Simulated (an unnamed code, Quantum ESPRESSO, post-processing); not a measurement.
# 1T-TiTe2, 1 layer in a field-effect set-up, part 6 of 8

Wanted: induced charge and band edges of 1T-TiTe2, 1 layer beside a charged plate.

Quantum ESPRESSO 7.5; plane-wave DFT, LDA, GBRV ultrasoft pseudopotentials; geometry by the unnamed code with PAW datasets.

So far. Step 8 (Density by pp.x): The density integrates to 24.024 electrons, as the 24.02 of the input ask. Step 14 (Bands along a path: charge -0.0731 e against a gate): By band count these two levels touch or overlap: there is no gap, and they are no band edges.

## 18. Electrostatic potential

File g3.pot.in:

```
&inputpp
  prefix = 'g3'
  outdir = './out'
  filplot = 'g3.pot.dat'
  plot_num = 11
/
```

On the command line:

```
$ OMP_NUM_THREADS=1 mpirun -n 4 pp.x -in g3.pot.in > g3.pot.out
```

Each curve counts from the Fermi level of its own run.

The runs together. Potential energy against z:

```
z (Å)  2.0×10¹³ electrons per cm² (eV)  6.0×10¹³ electrons per cm² (eV)  1.20×10¹⁴ electrons per cm² (eV)
  0.0                             5.12                             5.07                              4.99
  0.5                             5.12                             5.07                              4.99
  1.0                             5.12                             5.07                              4.99
  1.5                             5.12                             5.07                              4.99
  2.0                             5.12                             5.07                              4.99
  2.5                             5.12                             5.07                              4.99
  3.0                             5.12                             5.07                              4.99
  3.5                             5.12                             5.07                              4.99
  4.0                             26.0                             26.0                              25.9
  4.5                             32.3                             32.3                              32.2
  5.0                             32.3                             32.3                              32.2
  5.5                             32.2                             31.9                              31.5
  6.0                             30.9                             28.1                              24.1
  6.5                             31.0                             28.6                              25.1
  7.0                             31.2                             29.2                              26.2
  7.5                             31.4                             29.7                              27.3
  8.0                             4.37                             3.04                              1.18
  8.5                             4.53                             3.56                              2.21
  9.0                             4.59                             3.95                              3.08
  9.5                             4.25                             3.88                              3.39
 10.0                             2.35                             2.17                              1.92
 10.5                             7.04                             6.95                              6.80
 11.0                             19.4                             19.4                              19.3
 11.5                             12.2                             12.1                              12.1
 12.0                            -2.11                            -2.16                             -2.25
 12.5                            -8.18                            -8.24                             -8.34
 13.0                            -10.4                            -10.4                             -10.5
 13.5                            -3.91                            -3.94                             -3.99
 14.0                             6.09                             6.07                              6.02
 14.5                             19.6                             19.5                              19.5
 15.0                             12.5                             12.5                              12.5
 15.5                             1.76                             1.72                              1.65
 16.0                             4.03                             3.99                              3.92
 16.5                             4.85                             4.81                              4.73
 17.0                             5.05                             5.01                              4.93
 17.5                             5.10                             5.05                              4.98
 18.0                             5.11                             5.06                              4.99
 18.5                             5.12                             5.07                              4.99
 19.0                             5.12                             5.07                              4.99
 19.5                             5.12                             5.07                              4.99
 20.0                             5.12                             5.07                              4.99
 20.5                             5.12                             5.07                              4.99
 21.0                             5.12                             5.07                              4.99
 21.5                             5.12                             5.07                              4.99
 22.0                             5.12                             5.07                              4.99
 22.5                             5.12                             5.07                              4.99
 23.0                             5.12                             5.07                              4.99
 23.5                             5.12                             5.07                              4.99
 24.0                             5.12                             5.07                              4.99
 24.5                             5.12                             5.07                              4.99
 25.0                             5.12                             5.07                              4.99
 25.5                             5.12                             5.07                              4.99
```

## 19. Bands along a path: charge -0.1461 e against a gate

File g3.bands.in:

```
&control
  prefix = 'g3.bands'
  outdir = './out'
  pseudo_dir = './pseudo'
  calculation = 'bands'
  tefield = .true.
  dipfield = .true.
  gate = .true.
/
&system
  ibrav = 0
  nat = 3
  ntyp = 2
  ecutwfc = 40
  ecutrho = 200
  occupations = 'smearing'
  smearing = 'fd'
  degauss = 0.004
  edir = 3
  emaxpos = 0.213893
  eopreg = 0.01
  eamp = 0.0
  zgate = 0.225893
  block = .true.
  block_1 = 0.147999
  block_2 = 0.303787
  block_height = 2.0
  tot_charge = -0.1461
  nbnd = 18
/
&electrons
  conv_thr = 1e-07
  mixing_beta = 0.4
  electron_maxstep = 120
  mixing_mode = 'local-TF'
/
ATOMIC_SPECIES
  Te  127.6000  te_lda_v1.uspp.F.UPF
  Ti  47.8670  ti_lda_v1.4.uspp.F.UPF
CELL_PARAMETERS angstrom
  3.75510596084128 0.00000000000000 0.00000000000000
  -1.87755298042064 3.25201715599092 0.00000000000000
  0.00000000000000 0.00000000000000 25.67592165310000
ATOMIC_POSITIONS crystal
  Te  0.666666666667 0.333333333333 0.432178117795
  Ti  0.000000000000 -0.000000000000 0.500000000817
  Te  0.333333333333 0.666666666667 0.567821881388
K_POINTS crystal_b
4
  0.0000000000 0.0000000000 0.0000000000 14
  0.5000000000 0.0000000000 0.0000000000 14
  0.3333333333 0.3333333333 0.0000000000 14
  0.0000000000 0.0000000000 0.0000000000 1
```

On the command line:

```
$ cp -r out/g3.save out/g3.bands.save
$ cp out/g3.xml out/g3.bands.xml
$ OMP_NUM_THREADS=1 mpirun -n 4 pw.x -nk 4 -in g3.bands.in > g3.bands.out
```

The log of the run:

```text
[banner, memory and clock lines left out]
Program PWSCF v.7.5 starts
[citation notice left out]

[...]
Message from routine setup:
[...]
bravais-lattice index     =            0
     lattice parameter (alat)  =       7.0961  a.u.
     unit-cell volume          =    2115.9123 (a.u.)^3
     number of atoms/cell      =            3
     number of atomic types    =            2
     number of electrons       =        24.15
     number of Kohn-Sham states=           18
     kinetic-energy cutoff     =      40.0000  Ry
     charge density cutoff     =     200.0000  Ry
     Exchange-correlation=  SLA  PZ   NOGX NOGC
                           (   1   1   0   0   0   0   0)

[...]
PseudoPot. # 1 for Te read from file:
     ./pseudo/te_lda_v1.uspp.F.UPF
     Pseudo is Ultrasoft + core correction, Zval =  6.0
     Generated by new atomic code, or converted to UPF format
     Using radial grid of  891 points,  5 beta functions with:
                l(1) =   0
                l(2) =   0
                l(3) =   1
                l(4) =   1
                l(5) =   2
     Q(r) pseudized with  6 coefficients,  rinner =    1.800   1.800   1.800
                                                       1.800   1.800

     PseudoPot. # 2 for Ti read from file:
     ./pseudo/ti_lda_v1.4.uspp.F.UPF
     Pseudo is Ultrasoft + core correction, Zval = 12.0
     Generated by new atomic code, or converted to UPF format
     Using radial grid of  851 points,  6 beta functions with:
                l(1) =   0
                l(2) =   0
                l(3) =   1
                l(4) =   1
                l(5) =   2
                l(6) =   2
     Q(r) pseudized with  6 coefficients,  rinner =    1.000   1.000   1.000
                                                       1.000   1.000

     atomic species   valence    mass     pseudopotential
     Te                6.00   127.60000     Te( 1.00)
     Ti               12.00    47.86700     Ti( 1.00)

      6 Sym. Ops. (no inversion) found

                                    s                        frac. trans.

      isym =  1     identity

 cryst.   s( 1) = (     1          0          0      )
                  (     0          1          0      )
                  (     0          0          1      )

 cart.    s( 1) = (  1.0000000 -0.0000000  0.0000000 )
                  (  0.0000000  1.0000000  0.0000000 )
                  (  0.0000000  0.0000000  1.0000000 )

      isym =  2     120 deg rotation - cryst. axis [0,0,1]

 cryst.   s( 2) = (     0          1          0      )
                  (    -1         -1          0      )
                  (     0          0          1      )

 cart.    s( 2) = ( -0.5000000 -0.8660254  0.0000000 )
                  (  0.8660254 -0.5000000  0.0000000 )
                  (  0.0000000  0.0000000  1.0000000 )

      isym =  3     120 deg rotation - cryst. axis [0,0,-1]

 cryst.   s( 3) = (    -1         -1          0      )
                  (     1          0          0      )
                  (     0          0          1      )

 cart.    s( 3) = ( -0.5000000  0.8660254  0.0000000 )
                  ( -0.8660254 -0.5000000  0.0000000 )
                  (  0.0000000  0.0000000  1.0000000 )

      isym =  4     inv. 180 deg rotation - cart. axis [1,0,0]

 cryst.   s( 4) = (    -1          0          0      )
                  (     1          1          0      )
                  (     0          0          1      )

 cart.    s( 4) = ( -1.0000000 -0.0000000  0.0000000 )
                  (  0.0000000  1.0000000  0.0000000 )
                  (  0.0000000  0.0000000  1.0000000 )

      isym =  5     inv. 180 deg rotation - cryst. axis [0,1,0]

 cryst.   s( 5) = (     1          1          0      )
                  (     0         -1          0      )
                  (     0          0          1      )

 cart.    s( 5) = (  0.5000000  0.8660254  0.0000000 )
                  (  0.8660254 -0.5000000  0.0000000 )
                  (  0.0000000  0.0000000  1.0000000 )

      isym =  6     inv. 180 deg rotation - cryst. axis [1,1,0]

 cryst.   s( 6) = (     0         -1          0      )
                  (    -1          0          0      )
                  (     0          0          1      )

 cart.    s( 6) = (  0.5000000 -0.8660254  0.0000000 )
                  ( -0.8660254 -0.5000000  0.0000000 )
                  (  0.0000000  0.0000000  1.0000000 )

[...]
number of k points=    43  Fermi-Dirac smearing, width (Ry)=  0.0040
[...]
Dense  grid:   100971 G-vectors     FFT dimensions: (  32,  32, 225)

     Smooth grid:    72429 G-vectors     FFT dimensions: (  30,  30, 200)

     Adding charged plate to compensate the charge of the system - add_gatefield
     see PRB 89, 245406 (2014), works only for 2D systems perpendicular to z
                                i.e. 3rd lattice vector is (0,0,c)

        prefactor of the potential in [Ha a.u.]:    -0.021050
               position of the gate within cell:     0.22589
         ion-gate + gate-gate contribution to the total energy:    -9.592256
                         gate-gate contribution:     0.024870

        Adding potential to prevent charge spilling into region of the gate
        Potential is linearly increased and decreased within the first/last eopreg of block_size
        block_size =  0.15579 in units of unit cell length
        block_height =  2.00000 in Ry

     The potential is recalculated from file :
     ./out/g3.bands.save/charge-density

     negative rho (up, down):  4.002E-03 0.000E+00

     Adding external electric field

     Computed dipole along edir(3) :
        Elec. dipole         -1.5281 Ry au,         -3.8841 Debye
        Ion. dipole          -1.5346 Ry au,         -3.9006 Debye
        Dipole               -1.0926 Ry au,         -2.7770 Debye
        Dipole field         -0.0065 Ry au,

        Potential amp.        0.6234 Ry
        Total length         48.0353 bohr

     Starting wfcs are   18 randomized atomic wfcs

     Band Structure Calculation
     Davidson diagonalization with overlap

     Computing kpt #:     1  of    11 on this pool

     Computing kpt #:     2  of    11 on this pool

     Computing kpt #:     3  of    11 on this pool

     Computing kpt #:     4  of    11 on this pool

     Computing kpt #:     5  of    11 on this pool

     Computing kpt #:     6  of    11 on this pool

     Computing kpt #:     7  of    11 on this pool

     Computing kpt #:     8  of    11 on this pool

     Computing kpt #:     9  of    11 on this pool

     Computing kpt #:    10  of    11 on this pool

     Computing kpt #:    11  of    11 on this pool

     ethr =  4.14E-10,  avg # of iterations = 45.8

     End of band structure calculation

          k = 0.0000 0.0000 0.0000 (  8995 PWs)   bands (ev):

   -57.9531 -34.5110 -34.5110 -34.4719 -13.1894 -12.3839  -5.4418  -2.7499
    -2.5515  -2.5515  -0.6690  -0.6593  -0.6593   0.0016   0.0016   2.2359
     2.2359   2.6912

          k = 0.0357 0.0206 0.0000 (  9005 PWs)   bands (ev):

   -57.9531 -34.5116 -34.5112 -34.4717 -13.1755 -12.3746  -5.4255  -2.8540
    -2.5493  -2.4670  -0.7594  -0.7148  -0.6686  -0.0052   0.0432   2.1257
     2.2148   2.7325

[...]
```

Numbers from this step:

| Property | Result |
| --- | --- |
| valence top, on the run's zero | -0.6593 eV |
| conduction bottom, on the run's zero | -1.251 eV |

Band numbers count within the set of bands kept for display. Electronic bands along the path, in eV, zero at the Fermi level; # counts the bands kept:

```csv
point,#3,#4,#5,#6,#7,#8,#9,#10
Γ,-1.55,-1.55,0.33,0.34,0.34,1.00,1.00,3.23
halfway,-2.49,-1.56,-1.25,-0.57,0.04,1.12,1.30,2.03
M,-2.49,-1.94,-1.83,-0.76,-0.25,1.09,1.39,2.75
halfway,-2.60,-2.29,-2.12,-1.93,0.47,1.15,1.28,2.14
K,-3.68,-2.83,-2.21,-1.99,0.95,1.07,1.08,2.26
halfway,-2.75,-1.76,-1.62,-1.09,0.42,0.94,1.31,2.03
Γ,-1.55,-1.55,0.33,0.34,0.34,1.00,1.00,3.23
```

By band count these two levels touch or overlap: there is no gap, and they are no band edges.

## 20. Induced charge

Table of planar mean by z:

| z (Å) | planar mean (e/Å³) |
| --- | --- |
| 5.5 | -4.7e-7 |
| 6.0 | -1.5e-6 |
| 6.5 | -5.6e-6 |
| 7.0 | -1.9e-5 |
| 7.5 | -1.7e-5 |
| 8.0 | 4.1e-4 |
| 8.5 | 0.00159 |
| 9.0 | 0.00371 |
| 9.5 | 0.00638 |
| 10.0 | 0.00687 |
| 10.5 | 0.00248 |
| 11.0 | 0.00149 |
| 11.5 | 0.00152 |
| 12.0 | 2.0e-5 |
| 12.5 | -0.00179 |
| 13.0 | -4.6e-4 |
| 13.5 | 8.3e-4 |
| 14.0 | 3.2e-4 |
| 14.5 | 2.7e-4 |
| 15.0 | 1.6e-4 |
| 15.5 | -1.6e-4 |
| 16.0 | -1.5e-4 |
| 16.5 | -8.3e-5 |
| 17.0 | -3.6e-5 |
| 17.5 | -1.4e-5 |
| 18.0 | -5.1e-6 |
| 18.5 | -1.7e-6 |
| 19.0 | -5.5e-7 |

Running integral, electrons below z against z:

| z (Å) | running integral, electrons below z (e/Å²) |
| --- | --- |
| 6 | -6.7e-7 |
| 7 | -8.8e-6 |
| 8 | 7.2e-5 |
| 9 | 0.00201 |
| 10 | 0.00822 |
| 11 | 0.0112 |
| 12 | 0.0123 |
| 13 | 0.0115 |
| 14 | 0.0119 |
| 15 | 0.0122 |
| 16 | 0.0121 |
| 17 | 0.0120 |
| 18 | 0.0120 |
| 19 | 0.0120 |
| 20 | 0.0120 |
| 21 | 0.0120 |
| 22 | 0.0120 |
| 23 | 0.0120 |
| 24 | 0.0120 |
| 25 | 0.0120 |

(Part 6 of 8 ends here.)

[Logs are printed without paths, hosts, clocks, repeated set-up lines and the standing remarks that a program may print on its own settings, such as how far it seeks lower states.]

[Hosts, paths, dates, database ids (printed as entryN), source tags and the programs' standing remarks are cut or masked in the printed files.]

[Maps of the electrostatic potential energy from the unnamed code leave out the sawtooth potential of an applied field or a dipole correction, so their vacuum need not be flat; planar profiles and work functions include it.]
